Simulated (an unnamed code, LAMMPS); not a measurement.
# Relaxing glassy 67P2O5-33MgO (mol %) (80 atoms), part 2 of 3

Aim: bring glassy 67P2O5-33MgO (mol %) (80 atoms) to a nearby minimum of the energy and see what moves.

unnamed code; Kohn-Sham DFT, PBE, PAW (set soft_2), plane waves.

The cell: 20 P, 5 Mg and 55 O. The quench rate of 25 K/ps far exceeds what a furnace or splat quench reaches. The network of bonds at the start is that of the classical potential that made the cell. Only the Γ point is sampled, in a cell whose shortest periodic width is 10 Å.

So far. Step 3 (Single point at the start): Neighbours are counted within 2.11 Å (O-P), 2.68 Å (O-Mg).

**4. Relaxation**

With the cell held, the atoms are moved downhill towards a nearby minimum.

Input file input.yaml:

```yaml
crystal:
  lattice:
    - [10.3354, 0.0, 0.0]
    - [0.0, 10.3354, 0.0]
    - [0.0, 0.0, 10.3354]
  atoms:
    [... the 80 atom lines of step 3 ...]
kpoints:
  mp_grid: { grid: [1, 1, 1] }
hamiltonian:
  xc: pbe
scf:
  occupations: { method: fixed }
output:
  forces: true
relax:
  f_tol: 0.05
  max_steps: 120
```

Started as:

```bash
dft run input.yaml --threads 4 --pin off --max-ram 8192MiB --backend cpu --events-out ev --progress --plain --runs-dir out
```

Numbers of over 12 decimals in the logs are rounded to 6 here.

The program printed:

```text
[...]
Crystal: 80 atoms, lattice volume = 1104.033 Å³
Basis set: ecut = 420 eV, 21631 PW (Γ), exchange–correlation on 144×144×144 points (8 copies of the dense FFT grid, shifted against one another)
Bands: 320, of which v1, the nominal top of the filled ones, is band 240 counted from 1 (239 counted from 0)
Symmetry: 1 space group operations
[...]
k-points: 1
[...]
SCF iter   1: F=—  HF=-55961.398164 eV  |F-HF|=—  |Δ(HF+E_count)|=         —  Δρ=4.65e-3  dr2=3.29e-1  ethr=1.77e-3  ⟨swp⟩=7.0  Hψ=1179  notcnv=0  defer=78
[...]
SCF iter   6: F=-55961.325149 eV  HF=-55961.325145 eV  |F-HF|=4.15e-6  |Δ(HF+E_count)|=   1.90e-5  Δρ=6.70e-5  dr2=4.37e-5  ethr=1.30e-8  ⟨swp⟩=4.0  Hψ=1300  notcnv=0
SCF 1 converged in 6 iterations: F = -55961.325149 eV  dr2 = 4.37e-5
[...]
relax step   1: F+E_penalty+E_count = -55961.32514939 eV  Δ(F+E_penalty+E_count) = +0.000e0 eV  max|allowed force component| = 4.936e0 eV/Å  Δτ_max = 0.0000 Å  (6 SCF iters, dr2 threshold 6.25e-5 eV, accepted)
[... from here on, the SCF cycles and remarks between the steps are left out ...]
relax step   2: F+E_penalty+E_count = -55964.09632014 eV  Δ(F+E_penalty+E_count) = -2.771e0 eV  max|allowed force component| = 3.653e0 eV/Å  Δτ_max = 0.1950 Å  (7 SCF iters, dr2 threshold 1.00e-4 eV, accepted)
relax step   3: F+E_penalty+E_count = -55966.64558234 eV  Δ(F+E_penalty+E_count) = -2.549e0 eV  max|allowed force component| = 9.393e-1 eV/Å  Δτ_max = 0.1983 Å  (7 SCF iters, dr2 threshold 1.00e-4 eV, accepted)
relax step   4: F+E_penalty+E_count = -55967.50786481 eV  Δ(F+E_penalty+E_count) = -8.623e-1 eV  max|allowed force component| = 6.932e-1 eV/Å  Δτ_max = 0.2000 Å  (7 SCF iters, dr2 threshold 5.83e-5 eV, accepted)
relax step   5: F+E_penalty+E_count = -55968.32858488 eV  Δ(F+E_penalty+E_count) = -8.207e-1 eV  max|allowed force component| = 6.297e-1 eV/Å  Δτ_max = 0.1966 Å  (7 SCF iters, dr2 threshold 3.18e-5 eV, accepted)
relax step   6: F+E_penalty+E_count = -55968.93177757 eV  Δ(F+E_penalty+E_count) = -6.032e-1 eV  max|allowed force component| = 9.415e-1 eV/Å  Δτ_max = 0.2000 Å  (7 SCF iters, dr2 threshold 1.00e-4 eV, accepted)
relax step   7: F+E_penalty+E_count = -55969.59849685 eV  Δ(F+E_penalty+E_count) = -6.667e-1 eV  max|allowed force component| = 9.807e-1 eV/Å  Δτ_max = 0.1940 Å  (7 SCF iters, dr2 threshold 1.00e-4 eV, accepted)
relax step   8: F+E_penalty+E_count = -55970.23170483 eV  Δ(F+E_penalty+E_count) = -6.332e-1 eV  max|allowed force component| = 4.565e-1 eV/Å  Δτ_max = 0.2000 Å  (7 SCF iters, dr2 threshold 1.00e-4 eV, accepted)
relax step   9: F+E_penalty+E_count = -55970.74661595 eV  Δ(F+E_penalty+E_count) = -5.149e-1 eV  max|allowed force component| = 3.331e-1 eV/Å  Δτ_max = 0.2000 Å  (7 SCF iters, dr2 threshold 4.52e-5 eV, accepted)
relax step  10: F+E_penalty+E_count = -55971.10577175 eV  Δ(F+E_penalty+E_count) = -3.592e-1 eV  max|allowed force component| = 8.177e-1 eV/Å  Δτ_max = 0.1947 Å  (7 SCF iters, dr2 threshold 2.40e-5 eV, accepted)
relax step  11: F+E_penalty+E_count = -55971.48045587 eV  Δ(F+E_penalty+E_count) = -3.747e-1 eV  max|allowed force component| = 5.445e-1 eV/Å  Δτ_max = 0.2000 Å  (6 SCF iters, dr2 threshold 1.00e-4 eV, accepted)
relax step  12: F+E_penalty+E_count = -55971.77143606 eV  Δ(F+E_penalty+E_count) = -2.910e-1 eV  max|allowed force component| = 4.011e-1 eV/Å  Δτ_max = 0.2000 Å  (6 SCF iters, dr2 threshold 1.00e-4 eV, accepted)
relax step  13: F+E_penalty+E_count = -55972.04117470 eV  Δ(F+E_penalty+E_count) = -2.697e-1 eV  max|allowed force component| = 3.769e-1 eV/Å  Δτ_max = 0.1996 Å  (6 SCF iters, dr2 threshold 7.14e-5 eV, accepted)
relax step  14: F+E_penalty+E_count = -55972.14355629 eV  Δ(F+E_penalty+E_count) = -1.024e-1 eV  max|allowed force component| = 7.133e-1 eV/Å  Δτ_max = 0.1950 Å  (6 SCF iters, dr2 threshold 7.71e-5 eV, accepted)
relax step  15: F+E_penalty+E_count = -55972.42961619 eV  Δ(F+E_penalty+E_count) = -2.861e-1 eV  max|allowed force component| = 3.686e-1 eV/Å  Δτ_max = 0.2000 Å  (6 SCF iters, dr2 threshold 1.00e-4 eV, accepted)
relax step  16: F+E_penalty+E_count = -55972.60141105 eV  Δ(F+E_penalty+E_count) = -1.718e-1 eV  max|allowed force component| = 2.129e-1 eV/Å  Δτ_max = 0.2000 Å  (7 SCF iters, dr2 threshold 3.63e-5 eV, accepted)
relax step  17: F+E_penalty+E_count = -55972.68888222 eV  Δ(F+E_penalty+E_count) = -8.747e-2 eV  max|allowed force component| = 2.051e-1 eV/Å  Δτ_max = 0.2000 Å  (7 SCF iters, dr2 threshold 1.21e-5 eV, accepted)
relax step  18: F+E_penalty+E_count = -55972.71118625 eV  Δ(F+E_penalty+E_count) = -2.230e-2 eV  max|allowed force component| = 1.911e-1 eV/Å  Δτ_max = 0.2000 Å  (7 SCF iters, dr2 threshold 1.40e-5 eV, accepted)
relax step  19: F+E_penalty+E_count = -55972.69192274 eV  Δ(F+E_penalty+E_count) = +1.926e-2 eV  max|allowed force component| = 2.101e-1 eV/Å  Δτ_max = 0.2000 Å  (7 SCF iters, dr2 threshold 3.17e-5 eV, rejected (line search))
relax step  20: F+E_penalty+E_count = -55972.72465311 eV  Δ(F+E_penalty+E_count) = -1.347e-2 eV  max|allowed force component| = 1.019e-1 eV/Å  Δτ_max = 0.0975 Å  (9 SCF iters, accepted)
relax step  21: F+E_penalty+E_count = -55972.72066548 eV  Δ(F+E_penalty+E_count) = +3.988e-3 eV  max|allowed force component| = 9.575e-2 eV/Å  Δτ_max = 0.1000 Å  (7 SCF iters, dr2 threshold 2.95e-6 eV, rejected (line search))
relax step  22: F+E_penalty+E_count = -55972.72891668 eV  Δ(F+E_penalty+E_count) = -4.264e-3 eV  max|allowed force component| = 1.084e-1 eV/Å  Δτ_max = 0.0495 Å  (9 SCF iters, accepted)
relax step  23: F+E_penalty+E_count = -55972.73107037 eV  Δ(F+E_penalty+E_count) = -2.154e-3 eV  max|allowed force component| = 3.918e-2 eV/Å  Δτ_max = 0.0258 Å  (6 SCF iters, dr2 threshold 3.34e-6 eV, accepted)
relax step  24: F+E_penalty+E_count = -55972.73107063 eV  Δ(F+E_penalty+E_count) = -2.667e-7 eV  max|allowed force component| = 3.923e-2 eV/Å  Δτ_max = 0.0000 Å  (4 SCF iters, accepted)
SCF converged after 4 iterations
Free energy (F): -55972.731071 eV
[...]
Internal energy: -55972.731071 eV  (E = F + TS)
E sigma→0 (E₀):  -55972.731071 eV
Fermi energy:    2.755143 eV
[...]
--- Forces (eV/Å), atoms counted from 1 ---
  atom   1  P     -0.02161362    -0.00708327    -0.00241254
  atom   2  P      0.00902426     0.00049034     0.00597676
  atom   3  P     -0.00895691    -0.01095865    -0.00957222
  atom   4  P      0.01668039    -0.00171048    -0.00848437
  atom   5  P      0.01149418     0.00790666    -0.00326533
  atom   6  P     -0.00447592    -0.00266134    -0.01493220
  atom   7  P     -0.00437616     0.00099151    -0.00619218
  atom   8  P     -0.00259400    -0.00879559     0.01938677
  atom   9  P      0.01798820     0.01145224     0.00140861
  atom  10  P      0.00071740     0.00741332     0.00059923
  atom  11  P     -0.00966670     0.00413359     0.01858136
  atom  12  P      0.00439004     0.00379187     0.00604900
  atom  13  P     -0.01003078     0.00138714    -0.00976913
  atom  14  P     -0.03281402     0.02435632    -0.00484864
[...]
atom  79  O      0.00970518    -0.00028766     0.00031317
  atom  80  O      0.00017153     0.00076705    -0.00412479
  max |Σ_I F_I| component: 2.01e-5 eV/Å
--- Relaxed structure (24 steps of the walk, 22 accepted, 0 SCFs on fresh bases) ---
  F+E_penalty+E_count = -55972.73107063 eV   max|allowed force component| = 3.923e-2 eV/Å
  atoms:
    - { symbol: P, position: [0.761623, 0.308021, 0.456408] }
    - { symbol: P, position: [0.963501, 0.564294, 0.919193] }
    - { symbol: P, position: [0.749667, 0.261906, 0.749917] }
    - { symbol: P, position: [0.508303, 0.480374, 0.135826] }
[...]
- { symbol: O, position: [1.020597, 0.688791, 0.958812] }
```

The job ended after 2.6 min (4 threads of Arm Neoverse V2, shared host; peak memory 1.1 GiB; 9.7 min of CPU time).

The steps of the relaxation (22 of 24):

```csv
step,energy less that of the first step (eV),largest force component (eV/Å)
1,0.0000,4.9363
2,-2.7712,3.6532
3,-5.3204,0.9393
4,-6.1827,0.6932
5,-7.0034,0.6297
6,-7.6066,0.9415
8,-8.9066,0.4565
9,-9.4215,0.3331
10,-9.7806,0.8177
11,-10.1553,0.5445
12,-10.4463,0.4011
13,-10.7160,0.3769
14,-10.8184,0.7133
15,-11.1045,0.3686
16,-11.2763,0.2129
17,-11.3637,0.2051
19,-11.3668,0.2101
20,-11.3995,0.1019
21,-11.3955,0.0958
22,-11.4038,0.1084
23,-11.4059,0.0392
24,-11.4059,0.0392
```

Relaxation steps 19, 21 were tried and not accepted.

The atoms that moved most (Å):

| atom | dx | dy | dz | length |
| --- | --- | --- | --- | --- |
| O38 | 0.080 | 1.346 | 0.587 | 1.470 |
| O72 | 1.001 | 0.475 | 0.891 | 1.422 |
| O67 | 1.329 | 0.319 | 0.162 | 1.376 |
| O77 | -1.040 | -0.422 | 0.574 | 1.261 |
| O40 | -0.509 | -1.135 | 0.057 | 1.245 |
| O57 | -1.203 | -0.031 | 0.294 | 1.239 |
| O35 | 1.184 | 0.189 | 0.260 | 1.227 |
| O59 | -1.047 | -0.464 | 0.243 | 1.170 |

The relaxation changed the energy by -143 meV/atom, and atoms moved by 0.76 Å r.m.s., 1.5 Å at most.

**5. Distances and neighbours after relaxation**

Bonds before and after, by the cutoffs listed below:

```csv
pair,bonds before,bonds after,mean before (Å),mean after (Å),spread before (Å),spread after (Å)
O-P,84,81,1.570,1.572,0.089,0.075
O-Mg,20,22,2.068,2.062,0.105,0.088
```

Density 2.44 g/cm³, 13.80 Å³ an atom.

Pair distribution functions g(r), in bins of 0.2 Å:

```
r (Å)  total   O-O   O-P  O-Mg   P-P  P-Mg  Mg-Mg
 1.40   1.20  0.00  3.48  0.00  0.00  0.00   0.00
 1.60   3.19  0.00  9.27  0.00  0.00  0.00   0.00
 1.80   0.13  0.00  0.39  0.00  0.00  0.00   0.00
 2.00   0.57  0.00  0.00  6.63  0.00  0.00   0.00
 2.20   0.15  0.06  0.00  1.40  0.00  0.00   0.00
 2.40   0.75  1.52  0.00  0.30  0.00  0.00   0.00
 2.60   1.93  3.96  0.06  0.48  0.00  0.00   0.00
 2.80   0.56  1.00  0.10  0.00  0.53  0.53   0.00
 3.00   0.88  0.99  0.31  0.00  4.62  0.46   0.00
 3.20   0.83  0.93  0.69  0.32  1.10  1.70   0.00
 3.40   1.04  0.63  1.48  0.69  0.00  5.38   0.00
 3.60   0.85  0.60  1.27  0.98  0.00  1.35   0.00
 3.80   0.84  0.56  1.35  0.66  0.62  0.29   2.46
 4.00   1.04  0.66  1.79  0.71  0.69  0.00   2.17
 4.20   1.27  1.14  1.29  2.81  0.62  0.25   0.00
 4.40   0.99  0.97  0.76  1.80  1.26  0.91   1.88
 4.60   1.12  1.27  0.86  1.29  1.77  0.42   0.00
 4.80   1.15  1.37  0.79  0.77  1.32  2.11   3.15
 5.00   0.96  1.16  0.72  0.71  1.05  1.23   0.00
```

Bonds by pair of elements; cutoffs follow the first minimum of g(r), held within bounds set by covalent radii, and pairs that aren't listed don't count as bonded:

| pair A-B | cutoff (Å) | bonds | mean length (Å) | spread (Å) | shortest (Å) | B about A | A about B |
| --- | --- | --- | --- | --- | --- | --- | --- |
| O-P | 2.11 | 81 | 1.57 | 0.075 | 1.46 | 1.47 | 4.05 |
| O-Mg | 2.43 | 22 | 2.06 | 0.088 | 1.92 | 0.4 | 4.4 |

How many atoms have how many bonded neighbours:

```csv
element,mean,1,2,3,4,5
Mg,4.4,0,0,0,3,2
O,1.87,8,46,1,0,0
P,4.05,0,0,0,19,1
```

Bond angles (no mean is given where the spread exceeds 20°):

| angle | count | mean (°) | spread (°) |
| --- | --- | --- | --- |
| O-P-O | 124 | 109 | 10.4 |
| O-Mg-O | 38 | - | - |
| P-O-P | 26 | 140 | 10.4 |
| Mg-O-P | 22 | 142 | 16.8 |
| Mg-O-Mg | 1 | 127 | 0 |

Oxygen atoms by the number of network formers (Si, P, Ge, B, Al, As, Ga) bound to them:

```
network formers bound to O  O atoms  per cent
                         0        0         0
                         1       29      52.7
                         2       26      47.3
```

Network units: each former by its oxygen neighbours and how many of them bridge to another former:

| former | O neighbours | bridging O | atoms |
| --- | --- | --- | --- |
| P | 4 | 1 | 1 |
| P | 4 | 2 | 8 |
| P | 4 | 3 | 10 |
| P | 5 | 5 | 1 |

Bond length by coordination (bonds to H left out):

```
element  coordination  atoms  mean bond length (Å)
     Mg             4      3                  2.03
     Mg             5      2                  2.10
      O             1      8                  1.46
      O             2     46                  1.69
      O             3      1                  1.93
      P             4     19                  1.57
      P             5      1                  1.66
```

Rings of the network by King's shortest-path rule, up to 12 atoms, one path for each pair of neighbours; H, halogens, alkali and alkaline-earth atoms are left out, and the last column divides by all other atoms, bonded or not:

```
ring size (atoms)  rings  per network atom
                8      1             0.013
               10      1             0.013
```

First main peaks of g(r), for some of the pairs, lie near 2.5 Å (O-O), 1.6 Å (O-P), 2.0 Å (O-Mg), 3.0 Å (P-P) and 3.3 Å (P-Mg). With the cutoffs above, 60 % of Mg atoms have 4, 84 % of O atoms have 2 and 95 % of P atoms have 4 bonded neighbours. The O-P-O angle averages 109° with a spread of 10°. 47 % of the oxygens bridge two formers (P) and 53 % are non-bridging. The commonest P unit has 4 oxygens, 3 of them shared with other formers (10 of 20 atoms). Rings of 8 and 10 atoms are the most common (50 % each of those counted); sizes run from 8 to 10.

(Part 2 of 3 ends here.)

[Logs are printed without paths, hosts, clocks, repeated set-up lines and the standing remarks that a program may print on its own settings, such as how far it seeks lower states.]

[Hosts, paths, dates, database ids (printed as entryN), source tags and the programs' standing remarks are cut or masked in the printed files.]
